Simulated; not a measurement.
System: PtSe2 (1T monolayer).

The cell holds 3 atoms: 1 Pt and 2 Se. Cell: a = 3.750 Å, b = 3.750 Å, c = 28.400 Å, α = 90.0°, β = 90.0°, γ = 120.0°. Vacuum lies along c.

```xyz
3
Lattice="3.7505 0.0000 0.0000 -1.8752 3.2480 0.0000 0.0000 0.0000 28.4000" Properties=species:S:1:pos:R:3
Pt    0.0000    0.0000   14.2000
Se    0.0000    2.1653   15.5054
Se    1.8752    1.0827   12.8946
```

The structure was relaxed with PBE. The runs that relaxed it are not among those shown. Spin-orbit coupling is left out unless a run names it. PAW set soft_2, made with PBE.

Gaps computed with an electronic-structure code without a self-energy: PBE 1.41 eV, PBE+SOC 1.21 eV, r2SCAN 1.60 eV and HSE06 1.97 eV.

Question: Estimate the G0W0@PBE gap with 6×6×1 mesh, 906 empty bands, screening to 110 eV, default PAW files.

About 2.57 eV: on its mesh the run moves the gap from 1.67 eV by +0.89 eV. Among the scalar-relativistic levels given, HSE06 is nearest (−0.60 eV). Spin-orbit coupling is not in that value; its −0.19 eV at the PBE level would bring it to about 2.37 eV. Bands and cutoff are finite, so the gap is not at the basis limit. The miss can reach some tenths of an eV and take either sign; the mesh is an error of its own. The mesh in the plane is coarse for a sheet; gap and any exciton binding can still move on denser ones. The runs have no spin polarisation. For a closed low-spin shell that is the natural state; where a d or f shell is open it is a constraint, and the gap is then not the crystal's own. With d states at the gap, one-shot GW leans hard on its start. The many-body steps are scalar-relativistic: spin-orbit coupling is not in them.

Measured cost of this study's runs, whether or not they are used above (PtSe2, 3 atoms), all on 1 × NVIDIA H100 80GB HBM3 (shared by up to 6 runs) with 3 threads of AMD EPYC 7R13 (Zen 3), shared host:

| run | level | k-mesh | cutoff | empty bands | screening cutoff | frequencies | wall time |
| --- | --- | --- | --- | --- | --- | --- | --- |
| SCF and bands | PBE | 6×6×1 | 420 eV | – | – | – | 9.6 s |
| G0W0 | PBE | 6×6×1 | 420 eV | 906 | 110 eV | contour deformation | 46 s |
| SCF and bands | HSE06 | 6×6×1 | 420 eV | – | – | – | 38 s |
| SCF and bands | PBE, spin-orbit | 9×9×1 | 420 eV | – | – | – | 21 s |
| SCF and bands | r2SCAN | 9×9×1 | 500 eV | – | – | – | 15 s |

[Paths, hosts, dates, memory and timing lines, banners, echoed tables and standing remarks are left out of the program output.]

[Logs are printed without paths, hosts, clocks, repeated set-up lines and the standing remarks that a program may print on its own settings, such as how far it seeks lower states.]

[Runs of the session that timed out or met a known fault of the program may be left out.]

[Cells called generated may have been cut or substituted from an entry of the Crystallography Open Database or the Materials Project.]

[Hosts, paths, dates, database ids (printed as entryN), source tags and the programs' standing remarks are cut or masked in the printed files.]
